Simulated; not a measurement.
## Generalised stacking fault on (112) of a Nb-Li solid solution (54 atoms): cheaper and dearer calculations compared

Aim: see how far forces, energy and pressure of generalised stacking fault on (112) of a Nb-Li solid solution (54 atoms) move when the settings change, and what each change costs. A setting counts as converged where the r.m.s. difference of forces stays under 1 % of the r.m.s. force.

Method: Kohn-Sham DFT, PBE, PAW (set soft_2), plane waves.

## Step 1: Set-up

The cell holds 54 atoms: 30 Nb and 24 Li. Its edges and angles: a = 8.820 Å, b = 4.801 Å, c = 25.224 Å, α = 90.0°, β = 85.5°, γ = 90.0°. It derives from Nb and Li. Bcc Nb lattice (a = 3.3949 Å, the value set for the mixture), cell with z along [112], 3 x 1 x 3 periods; the third cell vector is tilted by 0.667 of 1/2<111> (its sense, twinning or antitwinning, isn't checked) and lengthened by 0.2 Å, so the cell holds one fault; displaced by a Gaussian of 0.01 Å; 24 of 54 Nb sites given to Li at random (lattice constant by Vegard's rule between Nb and Li).

What the set-up can't give: The cell is under 6 Å thick along one periodic direction, so every atom has periodic images of itself close by, which move with it. The host structure and its lattice constant were typed by rule, without a check against the phase diagram.

## Step 2: Plane-wave single point

The first run fixes the reference, at a cutoff of 420 eV.

Input file input.yaml:

```yaml
crystal:
  lattice:
    - [8.82021, 0.0, 0.0]
    - [0.0, 4.80111, 0.0]
    - [1.96003, 0.0, 25.14732]
  atoms:
    - { symbol: Nb, position: [0.44778, 0.99947, 0.99218] }
    - { symbol: Nb, position: [0.11182, 0.00111, 0.99115] }
    - { symbol: Li, position: [0.7807, 0.00176, 0.9917] }
    - { symbol: Nb, position: [0.76679, 0.49721, 0.05379] }
    - { symbol: Nb, position: [0.43294, 0.50134, 0.05439] }
    - { symbol: Li, position: [0.09968, 0.50079, 0.05474] }
    - { symbol: Li, position: [0.8638, 0.00146, 0.10948] }
    - { symbol: Li, position: [0.5298, 0.00013, 0.11046] }
    - { symbol: Nb, position: [0.19621, 0.99986, 0.11033] }
    - { symbol: Nb, position: [0.63064, 0.49904, 0.16508] }
    - { symbol: Li, position: [0.29916, 0.5014, 0.16508] }
    - { symbol: Li, position: [0.96303, 0.49827, 0.1651] }
    - { symbol: Nb, position: [0.72944, 0.99869, 0.22063] }
    - { symbol: Nb, position: [0.39585, 0.00201, 0.21994] }
    - { symbol: Li, position: [0.06129, 0.99825, 0.21994] }
    - { symbol: Li, position: [0.82808, 0.50004, 0.27551] }
    - { symbol: Li, position: [0.49405, 0.49971, 0.27512] }
    - { symbol: Li, position: [0.15983, 0.50076, 0.27439] }
    - { symbol: Li, position: [0.59298, 0.00071, 0.33064] }
    - { symbol: Li, position: [0.25987, 0.00508, 0.33017] }
    - { symbol: Li, position: [0.92739, 0.99838, 0.3307] }
    - { symbol: Nb, position: [0.69262, 0.50104, 0.38487] }
    - { symbol: Nb, position: [0.35961, 0.49757, 0.3858] }
    - { symbol: Li, position: [0.02391, 0.49898, 0.38556] }
    - { symbol: Nb, position: [0.79144, 0.00098, 0.44071] }
    - { symbol: Nb, position: [0.45721, 0.00081, 0.44102] }
    - { symbol: Li, position: [0.12282, 0.00361, 0.44099] }
    - { symbol: Nb, position: [0.55553, 0.501, 0.49625] }
    - { symbol: Nb, position: [0.22275, 0.4988, 0.49601] }
    - { symbol: Li, position: [0.8885, 0.50142, 0.49596] }
    - { symbol: Nb, position: [0.65547, 0.99869, 0.55094] }
    - { symbol: Nb, position: [0.32071, 0.00473, 0.54988] }
    - { symbol: Nb, position: [0.98851, 0.00037, 0.55086] }
    - { symbol: Nb, position: [0.7544, 0.50211, 0.60604] }
    - { symbol: Li, position: [0.42013, 0.50218, 0.6064] }
    - { symbol: Li, position: [0.08658, 0.50218, 0.60614] }
    - { symbol: Nb, position: [0.51897, 0.99371, 0.6612] }
    - { symbol: Li, position: [0.18704, 0.99922, 0.66148] }
    - { symbol: Li, position: [0.85327, 0.00199, 0.66046] }
    - { symbol: Nb, position: [0.6189, 0.49864, 0.71581] }
    - { symbol: Li, position: [0.28719, 0.50163, 0.71604] }
    - { symbol: Nb, position: [0.9531, 0.50192, 0.71598] }
    - { symbol: Nb, position: [0.71849, 0.99908, 0.77107] }
    - { symbol: Nb, position: [0.38485, 0.99828, 0.77183] }
    - { symbol: Nb, position: [0.05227, 0.00102, 0.77176] }
    - { symbol: Nb, position: [0.48366, 0.50165, 0.82658] }
    - { symbol: Nb, position: [0.14777, 0.50277, 0.82574] }
    - { symbol: Li, position: [0.8159, 0.50352, 0.82697] }
    - { symbol: Nb, position: [0.58044, 0.00143, 0.88108] }
    - { symbol: Nb, position: [0.24923, 0.00151, 0.88147] }
    - { symbol: Nb, position: [0.91328, 0.00062, 0.88076] }
    - { symbol: Nb, position: [0.68073, 0.49809, 0.93645] }
    - { symbol: Li, position: [0.34652, 0.50147, 0.93643] }
    - { symbol: Li, position: [0.01408, 0.50072, 0.93671] }
kpoints:
  mp_grid: { grid: [2, 4, 1] }
hamiltonian:
  xc: pbe
scf:
  occupations: { method: fermi_dirac, width: 0.1 }
output:
  forces: true
  stress: true
  populations: true
  dos:
    method: { smearing: { sigma: 0.1 } }
    de: 0.1
    projected: { site_lists: { Li: [Li], Nb: [Nb] } }
  eigenvalues: true
  write_density: true
  write_potential: true
  volumetric_format: npy
```

On the command line:

```bash
> dft run input.yaml --threads 8 --pin off --max-ram 15872MiB --backend cpu --events-out ev --progress --plain --runs-dir out
```

Numbers of over 12 decimals in the logs are rounded to 6 here.

Output:

```text
Engine: dft, x86_64-unknown-linux-gnu
Pseudopotentials: kind: paw
Pseudopotential: Nb, paw, valence charge 13, recommended cutoff 420 eV (normal), Nb.paw
Pseudopotential: Li, paw, valence charge 3, recommended cutoff 420 eV (normal), Li.paw
[... 5 lines on functional and potentials left out ...]
Crystal: 54 atoms, lattice volume = 1064.908 Å³
Basis set: ecut = 420 eV, 20741 PW (Γ), exchange–correlation on 120×72×360 points (8 copies of the dense FFT grid, shifted against one another)
Bands: 285, of which v1, the nominal top of the filled ones, is band 231 counted from 1 (230 counted from 0)
Symmetry: 1 space group operations
Space group: P1 (ITA 1), of the structure as read, at distance tolerance 1.0e-4 Å
k-points: 6 of 8 (time reversal used)
[... 5 lines on functional and potentials left out ...]
Initial density: superposition of atomic densities (neutral atoms: chi_scale 0, normalization atom), corrected by the library's trained network
Initial wavefunctions: pseudopotential atomic-orbital guess
Functional: x = pbe(κ = 0.804, μ = 0.219515), c = pbe(β = 0.066725)
SCF iter   1: F=—  HF=-141453.201231 eV  |F-HF|=—  |Δ(HF+E_count)|=         —  Δρ=9.26e-3  dr2=3.66e1  ethr=1.77e-3  ⟨swp⟩=9.8  Hψ=7648  notcnv=0
preconditioner: auto → Kerker (q_TF=auto, 2.374 Å⁻¹)  [metal: Δε(μ)=0.002 eV  Ē_g=2.499 eV  σ=0.100 eV  W_gap=0.00  n_scr=236 (ndim 8)  ℏωp=15.0 eV  f_vac=0.000  D(μ)=66.34/eV (n_scr^D=684)]
SCF iter   2: F=—  HF=-141453.003163 eV  |F-HF|=—  |Δ(HF+E_count)|=   1.98e-1  Δρ=3.85e-3  dr2=5.77e0  ethr=1.77e-3  ⟨swp⟩=1.0  Hψ=1968  notcnv=0
SCF iter   3: F=—  HF=-141452.954355 eV  |F-HF|=—  |Δ(HF+E_count)|=   4.88e-2  Δρ=9.34e-4  dr2=2.73e-2  ethr=1.25e-3  ⟨swp⟩=1.0  Hψ=1710  notcnv=0
SCF iter   4: F=—  HF=-141452.953445 eV  |F-HF|=—  |Δ(HF+E_count)|=   9.10e-4  Δρ=2.65e-4  dr2=2.92e-3  ethr=5.92e-6  ⟨swp⟩=2.0  Hψ=2125  notcnv=0
SCF iter   5: F=—  HF=-141452.953277 eV  |F-HF|=—  |Δ(HF+E_count)|=   1.68e-4  Δρ=8.48e-5  dr2=2.65e-4  ethr=6.32e-7  ⟨swp⟩=1.5  Hψ=1718  notcnv=0
SCF iter   6: F=—  HF=-141452.953233 eV  |F-HF|=—  |Δ(HF+E_count)|=   4.39e-5  Δρ=3.04e-5  dr2=3.79e-5  ethr=5.75e-8  ⟨swp⟩=2.0  Hψ=2231  notcnv=0
SCF iter   7: F=—  HF=-141452.953153 eV  |F-HF|=—  |Δ(HF+E_count)|=   8.01e-5  Δρ=1.18e-5  dr2=4.24e-6  ethr=8.21e-9  ⟨swp⟩=2.0  Hψ=2327  notcnv=0
SCF iter   8: F=—  HF=-141452.953153 eV  |F-HF|=—  |Δ(HF+E_count)|=   3.47e-7  Δρ=3.11e-6  dr2=3.33e-7  ethr=9.18e-10  ⟨swp⟩=2.0  Hψ=2252  notcnv=0
SCF iter   9: F=-141452.953153 eV  HF=-141452.953153 eV  |F-HF|=2.46e-8  |Δ(HF+E_count)|=   2.72e-8  Δρ=1.01e-6  dr2=3.50e-8  ethr=2.16e-11  ⟨swp⟩=12.8  Hψ=10027  notcnv=0
SCF 1 converged in 9 iterations: F = -141452.953153 eV  dr2 = 3.50e-8
  greatest PAW one-centre occupation: 1.000 electrons in one spin orbital (limit 2), on the Li atom at site 47 (counted from 0), in its partial waves of l = 0
SCF converged after 9 iterations
Free energy (F): -141452.953153 eV
Harris-Foulkes:  -141452.953153 eV  (|F-HF|=2.46e-8)
Internal energy: -141450.810421 eV  (E = F + TS)
E sigma→0 (E₀):  -141451.881787 eV
Entropy (-TS):   -2.142731 eV (-39.680 meV/atom)
Fermi energy:    9.203576 eV
--- Per-component energies (eV) ---
  E_band       = -6988.496428
  E_kinetic    = 12198.958743
  E_local      = -53501.100847  (includes V_loc(G=0)·N_el)
  E_nonlocal   = 2820.706480
  E_hartree    = 20812.936397
  E_xc         = -5439.136730
  E_vxc        = -6606.576689  (∫ρ·V_xc dr)
  E_paw        = -92704.509503  (= ΣΔE_a)
  E_vpaw       = -3526.346645  (= ΣTr[D̂ρ^β])
  E_aug_tail   = 0.000576  (compensation charges beyond the density's cutoff)
  E_ewald      = -25638.665536
  E_smearing   = -2.142731  (= −TS)
  E_closure    = -0.000000  (closes the sum)
  Σ components = -141452.953153   (vs F -141452.953153, Δ=0.00e0)
--- Forces (eV/Å), atoms counted from 1 ---
  atom   1  Nb    -0.11263593     0.03028143     0.01585843
  atom   2  Nb     1.12639587    -0.01168788     0.36930616
  atom   3  Li    -0.08507741    -0.06873729    -0.05125123
  atom   4  Nb    -1.58750507     0.09036542    -0.18323427
  atom   5  Nb     0.33636920    -0.02907253    -0.15773949
  atom   6  Li     0.04538882    -0.00280914     0.03896175
  atom   7  Li    -0.09311367    -0.04088535     0.02337287
  atom   8  Li     0.41034403     0.00035831    -0.20220291
  atom   9  Nb     1.42708211     0.01957879    -1.31574596
  atom  10  Nb    -0.28816631    -0.01047003     0.10535167
  atom  11  Li    -0.23032788    -0.00454716     0.09020772
  atom  12  Li     0.02851443     0.01010146    -0.13095672
  atom  13  Nb    -2.02272552     0.01729880    -1.08815310
  atom  14  Nb     1.74943271    -0.01355597    -1.15310112
[...]
atom  53  Li    -0.26930474    -0.01150947     0.24519768
  atom  54  Li     0.07113892     0.00157613     0.14164753
  max |Σ_I F_I| component: 4.56e-5 eV/Å
--- Stress (GPa, compression-positive) ---
      -11.301458       0.029644       0.238027
        0.029644      -9.249666       0.042252
        0.238027       0.042252     -10.151244
  P = ⅓ Tr σ = -10.2341 GPa (-102.341 kbar)
--- Band table (eV; the first three rows and the last of 6) ---
  k-point 0: bands = ["-45.9097", "-45.8246", "-45.7511", "-45.7312", [... 269 levels ...], "10.9529", "11.0016", "11.0711", "11.1087", "11.1548", "11.1625", "11.2365", "11.2602", "11.3124", "11.3312", "11.4081", "11.4566"]
[...]
--- Löwdin populations: 54 sites ---
  site symbol       q [e]
     0     Nb     13.0483
     1     Nb     13.2252
     2     Li      2.6268
[...]
53     Li      2.6289
  spilling = 0.008342 (of n_electrons = 462.000000)
```

Elapsed: 27 s, on 8 threads of Intel Xeon Platinum 8488C (Sapphire Rapids), shared host; peak memory 5.7 GiB; 3.5 min of CPU time.

In the SCF lines HF is the Harris–Foulkes energy and dr2 the Hartree energy of the density residual, in eV; the loop may stop once dr2 is under the threshold and the program's other checks hold. Hψ counts applications of the Hamiltonian.

Numbers from this run:

| Quantity | Value |
| --- | --- |
| free energy | -141452.9532 eV |
| free energy per atom | -2619.4991 eV/atom |
| SCF cycles | 9 |
| pressure | -10.23 GPa |
| r.m.s. force component | 0.4855 eV/Å |
| longest force | 2.418 eV/Å |
| Fermi energy | 9.204 eV |
| levels partly filled by over 2 per cent | 140 |
| spilling of the projection | 0.008342 |

The r.m.s. force component of 0.49 eV/Å and the pressure of -10 GPa set the scale for the differences below.

## Step 3: Support functions low

With localised support functions most steps grow linearly with size, though the diagonalisation grows faster unless the density matrix is cut; this run measures error and cost at this size. The level low gives here a grid of 36×24×108 points and a radius of 4.04 Å.

This step: Kohn-Sham DFT, PBE, PAW (set soft_2), localised support functions (low).

input.yaml, the sections that differ from step 2:

```yaml
scf:
  occupations: { method: fermi_dirac, width: 0.1 }
  eigensolver: { kind: { support_functions: { accuracy: low } } }
  mixing: { beta: 0.2 }
  max_iter: 150
output:
  forces: true
  stress: true
# crystal, kpoints, hamiltonian: as in step 2
```

Output:

```text
Warning: scf.eigensolver.kind.support_functions: disabling space-group detection — the functions' gradient is summed over unrotated k-points, so no spatial operation reduces the k-mesh or symmetrises the density; time reversal is kept, so that k and −k are solved as one point where they differ and the mesh holds both, and exact exchange and, on two spinor components, a DFT+U term hold to it where the run has them: [...]
settings of this run that can trade accuracy for cost: scf.eigensolver.kind.support_functions; scf.eigensolver.kind.support_functions.accuracy: low [...]
[...]
Crystal: 54 atoms, lattice volume = 1064.908 Å³
Basis set: ecut = 420 eV, 20741 PW (Γ), exchange–correlation on 120×72×360 points (8 copies of the dense FFT grid, shifted against one another)
Bands: 278, of which v1, the nominal top of the filled ones, is band 231 counted from 1 (230 counted from 0)
Symmetry: 1 space group operations
k-points: 6 of 8 (time reversal used)
[...]
Eigensolver: Support functions (low, 36×24×108 points, laid for a spacing of at most 0.246777 Å, radius 4.037191 Å, 2 species' potentials softened for the grid, 2 wholly corrected for its errors in the mean over positions, 2 with the egg-box correction, energy correction by stochastic trace)
[...]
SCF iter   1: F=—  HF=-141478.213170 eV  |F-HF|=—  |Δ(HF+E_count)|=         —  Δρ=7.61e-2  dr2=1.76e2  ethr=1.00e-1
[...]
SCF iter  15: F=—  HF=-141452.970440 eV  |F-HF|=—  |Δ(HF+E_count)|=   6.79e-4  Δρ=3.62e-5  dr2=1.48e-5  ethr=6.29e-9  κ⁻¹=9.2e-6(r=7)
SCF iter  16: F=-141452.971031 eV  HF=-141452.971032 eV  |F-HF|=9.66e-7  |Δ(HF+E_count)|=   5.92e-4  Δρ=1.54e-5  dr2=3.15e-6  ethr=3.20e-9
SCF 1 converged in 16 iterations: F = -141452.982976 eV  dr2 = 3.15e-6
[...]
SCF converged after 16 iterations
Stability not checked: this state was not tested for a lower state beside it, because the mixer in use, unlike msr1, does not test its closes by its own steps (another_mixer; see scf.mixing.algorithm and scf.lower_state_search)
Free energy (F): -141452.982976 eV
[...]
Internal energy: -141450.841205 eV  (E = F + TS)
E sigma→0 (E₀):  -141451.912091 eV
Entropy (-TS):   -2.141770 eV (-39.662 meV/atom)
Fermi energy:    9.203619 eV
[...]
Σ components = -141452.982976   (vs F -141452.982976, Δ=0.00e0)
--- Forces (eV/Å), atoms counted from 1 ---
  atom   1  Nb    -0.11175868     0.03036949     0.01553171
  atom   2  Nb     1.12559295    -0.01167989     0.36970471
  atom   3  Li    -0.08721336    -0.06881904    -0.05186708
  atom   4  Nb    -1.58595695     0.09024984    -0.18292806
[...]
atom  54  Li     0.07179502     0.00161353     0.14067322
  max |Σ_I F_I| component: 9.55e-3 eV/Å
--- Stress (GPa, compression-positive) ---
      -11.263065       0.029550       0.241533
        0.029550      -9.251583       0.042255
        0.241530       0.042255     -10.142802
  P = ⅓ Tr σ = -10.2192 GPa (-102.192 kbar)
--- Band table (eV; the first three rows and the last of 6) ---
[...]
guard bands above this table: 16 of the run's 278 bands (output.publish_guard_bands: true publishes all)
[...]
```

Run time: 56 s. Hardware: 8 threads; peak memory 2.1 GiB; 7.1 min of CPU time.

The program notes that the band table was not solved further than the SCF left it and it switched symmetry off.

Keys that differ from the reference: support_functions.accuracy = "low", scf.max_iter = 150 and scf.mixing.beta = 0.2.

Forces differ from the reference by 1.0 meV/Å r.m.s., 0.21 % of their size, well within a tolerance of 1 %; the energy by -0.55 meV/atom. It took 56 s and 16 cycles; the reference's time can't be set against it, since the two runs asked for unlike analyses.

## Step 4: Functional RPBE

This functional strengthens the gradient correction of exchange, which tends to weaken binding against PBE.

This step: Kohn-Sham DFT, RPBE, PAW (set soft_2), plane waves.

input.yaml, the sections that differ from step 3:

```yaml
hamiltonian:
  xc: rpbe
scf:
  occupations: { method: fermi_dirac, width: 0.1 }
output:
  forces: true
  stress: true
  populations: intrinsic
  dos:
    method: { smearing: { sigma: 0.1 } }
    de: 0.1
    projected: { site_lists: { Li: [Li], Nb: [Nb] } }
  eigenvalues: true
# crystal, kpoints: as in step 3
```

Output:

```text
[...]
Crystal: 54 atoms, lattice volume = 1064.908 Å³
Basis set: ecut = 420 eV, 20741 PW (Γ), exchange–correlation on 120×72×360 points (8 copies of the dense FFT grid, shifted against one another)
Bands: 285, of which v1, the nominal top of the filled ones, is band 231 counted from 1 (230 counted from 0)
Symmetry: 1 space group operations
[...]
k-points: 6 of 8 (time reversal used)
[...]
SCF iter   1: F=—  HF=-141679.634488 eV  |F-HF|=—  |Δ(HF+E_count)|=         —  Δρ=9.36e-3  dr2=3.71e1  ethr=1.77e-3  ⟨swp⟩=10.0  Hψ=7529  notcnv=0
[...]
SCF iter   8: F=—  HF=-141679.384799 eV  |F-HF|=—  |Δ(HF+E_count)|=   3.00e-7  Δρ=3.79e-6  dr2=5.01e-7  ethr=1.12e-9  ⟨swp⟩=2.0  Hψ=2245  notcnv=0
SCF iter   9: F=-141679.384799 eV  HF=-141679.384799 eV  |F-HF|=3.78e-8  |Δ(HF+E_count)|=   3.34e-8  Δρ=1.19e-6  dr2=5.36e-8  ethr=2.16e-11  ⟨swp⟩=9.0  Hψ=5852  notcnv=0
SCF 1 converged in 9 iterations: F = -141679.384799 eV  dr2 = 5.36e-8
[...]
SCF converged after 9 iterations
Free energy (F): -141679.384799 eV
[...]
Internal energy: -141677.245752 eV  (E = F + TS)
E sigma→0 (E₀):  -141678.315275 eV
Entropy (-TS):   -2.139047 eV (-39.612 meV/atom)
Fermi energy:    9.291250 eV
[...]
Σ components = -141679.384799   (vs F -141679.384799, Δ=0.00e0)
--- Forces (eV/Å), atoms counted from 1 ---
  atom   1  Nb    -0.09017572     0.03078616     0.01918750
  atom   2  Nb     1.08097299    -0.01192956     0.39202924
  atom   3  Li    -0.08273194    -0.07103568    -0.04271059
  atom   4  Nb    -1.52534841     0.09270017    -0.18411762
[...]
atom  54  Li     0.07938103     0.00172082     0.15576190
  max |Σ_I F_I| component: 6.83e-5 eV/Å
--- Stress (GPa, compression-positive) ---
       -9.602553       0.029065       0.258479
        0.029065      -7.541058       0.042164
        0.258479       0.042164      -8.436293
  P = ⅓ Tr σ = -8.5266 GPa (-85.266 kbar)
--- Band table (eV; the first three rows and the last of 6) ---
[...]
--- intrinsic populations: 54 sites ---
  site symbol       q [e]
     0     Nb     13.1376
     1     Nb     13.3608
     2     Li      2.6463
[...]
53     Li      2.6507
  spilling = 0.000000 (of n_electrons = 462.000000)
```

It took 26 s on 8 threads; peak memory 5.7 GiB; 3.4 min of CPU time.

Forces differ from the reference by 23 meV/Å r.m.s., 4.7 % of their size; the pressure by +1.7 GPa.

[end of part 1 of 3]

[Logs are printed without paths, hosts, clocks, repeated set-up lines and the standing remarks that a program may print on its own settings, such as how far it seeks lower states.]

[Hosts, paths, dates, database ids (printed as entryN), source tags and the programs' standing remarks are cut or masked in the printed files.]
